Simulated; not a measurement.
# Al(110) / 5.0 Å vacuum / Al(110): how fine must the k-mesh be?

Aim: the cost and the error of coarse meshes across the current in Al(110) / 5.0 Å vacuum / Al(110).

Main program and level: unnamed code; plane-wave DFT, PBE, PAW files; density and current solved under bias between two reservoirs (Landauer), atoms on ideal sites.

Most raw output is cut from this account.

**1. Starting point**

The cell holds 34 atoms: 34 Al. Cell: a = 2.862 Å, b = 4.048 Å, c = 64.798 Å, α = 90.0°, β = 90.0°, γ = 90.0°. It derives from Al. Regions: left lead, 17 atoms (17 Al); right lead, 17 atoms (17 Al). Vacuum lies along c.

**2. Transmission mesh of span 12 Å**

This rung takes 4×3 points for the density and 6×4 for the transmission; the ladder names a rung by the width, 12 Å, that the transmission's count times the spacing of lattice rows has to reach. The coarsest rung comes first, to see how wrong a quick look can be.

 

input.yaml reads:

```yaml
crystal:
  lattice:
    - [2.862347037, 0.0, 0.0]
    - [0.0, 4.04797, 0.0]
    - [0.0, 0.0, 64.7975525926]
  atoms:
    - { symbol: Al, position: [0.0, 0.0, 0.1080287715] }
    - { symbol: Al, position: [0.5, 0.5, 0.1301156167] }
    - { symbol: Al, position: [0.0, 0.0, 0.152202462] }
    - { symbol: Al, position: [0.5, 0.5, 0.1742893073] }
    - { symbol: Al, position: [0.0, 0.0, 0.1963761526] }
    - { symbol: Al, position: [0.5, 0.5, 0.2184629978] }
    - { symbol: Al, position: [0.0, 0.0, 0.2405498431] }
    - { symbol: Al, position: [0.5, 0.5, 0.2626366884] }
[... 22 atom lines left out ...]
    - { symbol: Al, position: [0.5, 0.5, 0.8257106927] }
    - { symbol: Al, position: [0.0, 0.0, 0.847797538] }
    - { symbol: Al, position: [0.5, 0.5, 0.8698843833] }
    - { symbol: Al, position: [0.0, 0.0, 0.8919712285] }
kpoints:
  mp_grid: { grid: [4, 3, 1] }
hamiltonian:
  xc: pbe
scf:
  occupations: { method: fermi_dirac, width: 0.1 }
  max_iter: 80
output:
  current_voltage:
    leads: [[7, 9], [24, 26]]
    bias: [0.5]
    kmesh: [6, 4]
    de: 0.036
    electrode_ends: [16, 17]
  write_potential: true
  write_density: true
  volumetric_format: npy
```

On the command line:

```bash
$ dft run input.yaml --threads 8 --pin off --max-ram 14336MiB --backend cpu --events-out ev --progress --plain --runs-dir out
```

Run time: 77 s. Hardware: 8 threads of Arm Neoverse V2, shared host; peak memory 3.7 GiB; 9 min of CPU time.

The run finished; it serves as a test, and its numbers are not taken as the result.

**3. Transmission mesh of span 25 Å**

This rung takes 7×5 points for the density and 10×8 for the transmission; the ladder names a rung by the width, 25 Å, that the transmission's count times the spacing of lattice rows has to reach.

.

Changes to input.yaml since step 2:

```diff
@@ -41,3 +41,3 @@
 kpoints:
-  mp_grid: { grid: [4, 3, 1] }
+  mp_grid: { grid: [7, 5, 1] }
 hamiltonian:
@@ -51,3 +51,3 @@
     bias: [0.5]
-    kmesh: [6, 4]
+    kmesh: [10, 8]
     de: 0.036
```

The job ended after 2.4 min (8 threads; peak memory 5.5 GiB; 16 min of CPU time).

The run finished; it serves as a test, and its numbers are not taken as the result.

**4. Transmission mesh of span 50 Å**

This rung takes 7×5 points for the density and 18×14 for the transmission; the ladder names a rung by the width, 50 Å, that the transmission's count times the spacing of lattice rows has to reach.

r

Changes to input.yaml since step 3:

```diff
@@ -51,3 +51,3 @@
     bias: [0.5]
-    kmesh: [10, 8]
+    kmesh: [18, 14]
     de: 0.036
```

Elapsed: 4.1 min, on 8 threads; peak memory 5.4 GiB.

This step gave:

| Property | Result |
| --- | --- |
| free energy | -18272.7005 eV |
| energy at zero smearing | -18272.4849 eV |
| Fermi energy | 4.964 eV |
| conductance at 0 V | 7.67e13 S/m² |
| conductance at 0 V per cell | 0.1148 G₀ |
| current at 0.5 V | 3.45e-6 A |
| voltage drop at 0.5 V | 0.4803 V |
| cell area | 11.59 Å² |
| I/V at the lowest positive bias, per cell | 0.08896 G₀ |

Cell area 11.587 Å². Table of current through one cell, I by bias:

```tsv
bias (V)	current through one cell, I (μA)
0.000	0
0.500	3.45
```

Curves for up to five of the biases; the window between the two Fermi levels is ±V/2. The transmission per spin, zone mean by energy, zero at the mean Fermi level; read off at these points:

```tsv
energy (eV)	0 V	0.5 V
-0.540	-	0.0702
-0.504	-	0.0728
-0.432	-	0.0780
-0.396	-	0.0667
-0.324	-	0.0722
-0.288	0.116	0.0798
-0.216	0.112	0.0746
-0.180	0.0993	0.0886
-0.144	0.0915	0.0811
-0.072	0.111	0.0840
-0.036	0.130	0.101
0.000	0.107	0.0889
0.036	0.107	0.0927
0.072	0.117	0.0840
0.144	0.123	0.0984
0.180	0.116	0.0985
0.216	0.127	0.101
0.288	0.117	0.106
0.324	-	0.111
0.396	-	0.121
0.432	-	0.123
0.504	-	0.115
0.540	-	0.120
```

Table of open channels of the leads at 0 V, zone mean by energy, zero at the Fermi level:

```tsv
energy (eV)	channels left	channels right
-0.288	2.15	2.15
-0.252	2.15	2.15
-0.216	2.18	2.18
-0.180	2.12	2.12
-0.144	2.17	2.17
-0.108	2.14	2.14
-0.072	2.11	2.11
-0.036	2.05	2.05
0.000	2.12	2.12
0.036	2.15	2.15
0.072	2.15	2.15
0.108	2.20	2.20
0.144	2.27	2.27
0.180	2.27	2.27
0.216	2.26	2.26
0.252	2.26	2.26
0.288	2.31	2.31
```

Table of Hartree potential energy less that at 0 V, planar mean, 0.5 V by z:

z (Å), Hartree potential energy less that at 0 V, planar mean, 0.5 V (eV) and a bar from the least value:
```
        0     -0.005 ###############
        2      0.089 ####################
        4      0.183 ##########################
        6      0.248 ##############################
        8      0.251 ##############################
       10      0.249 ##############################
       12      0.248 ##############################
       14      0.247 ##############################
       16      0.245 ##############################
       18      0.244 ##############################
       20      0.243 ##############################
       22      0.245 ##############################
       24      0.240 #############################
       26      0.240 #############################
       28      0.236 #############################
       30      0.236 #############################
       32      0.065 ###################
       34     -0.229 #
       36     -0.238 #
       38     -0.236 #
       40     -0.238 #
       42     -0.238 #
       44     -0.234 #
       46     -0.234 #
       48     -0.241 
       50     -0.247 
       52     -0.246 
       54     -0.244 
       56     -0.245 
       58     -0.246 
       60     -0.226 #
       62     -0.139 #######
       64     -0.043 ############
```

The biased cycles converged, and the potential of a lead differs from one period to the next by at most 33 meV, within some hundredths of an eV as wanted.

**5. Transmission mesh of span 90 Å**

This rung takes 10×7 points for the density and 32×24 for the transmission; the ladder names a rung by the width, 90 Å, that the transmission's count times the spacing of lattice rows has to reach.

Changes to input.yaml since step 4:

```diff
@@ -41,3 +41,3 @@
 kpoints:
-  mp_grid: { grid: [7, 5, 1] }
+  mp_grid: { grid: [10, 7, 1] }
 hamiltonian:
@@ -51,3 +51,3 @@
     bias: [0.5]
-    kmesh: [18, 14]
+    kmesh: [32, 24]
     de: 0.036
```

It took 10 min on 8 threads; peak memory 6.5 GiB.

Numbers from this step:

* free energy: -18272.4039 eV
* energy at zero smearing: -18272.1606 eV
* Fermi energy: 4.968 eV
* conductance at 0 V: 7.35e13 S/m²
* conductance at 0 V per cell: 0.1100 G₀
* current at 0.5 V: 3.52e-6 A
* voltage drop at 0.5 V: 0.4783 V
* I/V at the lowest positive bias, per cell: 0.09092 G₀

Cell area 11.587 Å². Current through one cell, I against bias:

```tsv
bias (V)	current through one cell, I (μA)
0.000	0
0.500	3.52
```

Curves for up to five of the biases; the window between the two Fermi levels is ±V/2. The transmission per spin, zone mean by energy, zero at the mean Fermi level; read off at these points:

```tsv
energy (eV)	0 V	0.5 V
-0.540	-	0.0688
-0.504	-	0.0684
-0.468	-	0.0745
-0.432	-	0.0703
-0.396	-	0.0716
-0.360	-	0.0724
-0.324	-	0.0748
-0.288	0.0976	0.0754
-0.252	0.101	0.0788
-0.216	0.0972	0.0806
-0.180	0.0920	0.0732
-0.144	0.101	0.0807
-0.108	0.115	0.0881
-0.072	0.130	0.0899
-0.036	0.113	0.0847
0.000	0.114	0.0945
0.036	0.108	0.0901
0.072	0.111	0.0908
0.108	0.120	0.0952
0.144	0.117	0.103
0.180	0.121	0.109
0.216	0.124	0.101
0.252	0.129	0.110
0.288	0.124	0.104
0.324	-	0.113
0.360	-	0.108
0.396	-	0.112
0.432	-	0.111
0.468	-	0.117
0.504	-	0.120
0.540	-	0.119
```

Open channels of the leads at 0 V, zone mean against energy, zero at the Fermi level:

```tsv
energy (eV)	channels left	channels right
-0.288	2.06	2.06
-0.252	2.07	2.07
-0.216	2.10	2.10
-0.180	2.13	2.13
-0.144	2.14	2.14
-0.108	2.18	2.18
-0.072	2.18	2.18
-0.036	2.14	2.14
0.000	2.19	2.19
0.036	2.17	2.17
0.072	2.19	2.19
0.108	2.21	2.21
0.144	2.23	2.23
0.180	2.26	2.26
0.216	2.25	2.25
0.252	2.30	2.30
0.288	2.30	2.30
```

Table of Hartree potential energy less that at 0 V, planar mean, 0.5 V by z:

```tsv
z (Å)	Hartree potential energy less that at 0 V, planar mean, 0.5 V (eV)
0	-0.00877
2	0.0867
4	0.181
6	0.248
8	0.251
10	0.250
12	0.249
14	0.247
16	0.246
18	0.245
20	0.243
22	0.243
24	0.242
26	0.242
28	0.239
30	0.238
32	0.0703
34	-0.229
36	-0.239
38	-0.236
40	-0.235
42	-0.236
44	-0.235
46	-0.236
48	-0.242
50	-0.247
52	-0.249
54	-0.246
56	-0.245
58	-0.249
60	-0.227
62	-0.142
64	-0.0468
```

The conductance at 0 V is 7.4e13 S/m², 4.2 % under the 7.7e13 S/m² of the last finished run.

**6. Current against the setting**

This step: plane-wave DFT, PBE, PAW files; density and current solved under bias between two reservoirs (Landauer), atoms on ideal sites; current against the mesh across the current.

Current at 0.5 V against span of the transmission's mesh:

```tsv
span of the transmission's mesh (Å)	current at 0.5 V (μA)
12.0	3.91
25.0	3.92
50.0	3.45
90.0	3.52
```

Table of conductance at 0 V by span of the transmission's mesh:

```tsv
span of the transmission's mesh (Å)	conductance at 0 V (S/m²)
12.0	1.2e14
25.0	8.2e13
50.0	7.7e13
90.0	7.4e13
```

**7. Results**

```yaml
current_at_0p5_v_least_span_asked_of_the_mesh_across_the_current_50_a: 3.446 µA
current_at_0p5_v_least_span_asked_of_the_mesh_across_the_current_90_a: 3.522 µA
```

**Reading.** Over the ladder the current at 0.5 V spans 14 %. Against the dearest finished run (10 min), the cheapest (77 s) is 11 % off in the current and the next-dearest (4.1 min) 2.2 %. The dearest run is a reference, not a converged limit. Both meshes change along the ladder, but the two middle rungs share the density's mesh: between them the current moves by 12 %, the effect of the transmission's mesh alone. On every other k-point the current of the dearest run differs by up to 1.2 % (at 0.5 V), a sign, though no proof, that the mesh serves. The drop across the junction at 0.5 V runs from 0.478 to 0.487 V, and the leads' misfit from 21 to 43 meV.

[Logs are printed without paths, hosts, clocks, repeated set-up lines and the standing remarks that a program may print on its own settings, such as how far it seeks lower states.]

[Hosts, paths, dates, database ids (printed as entryN), source tags and the programs' standing remarks are cut or masked in the printed files.]
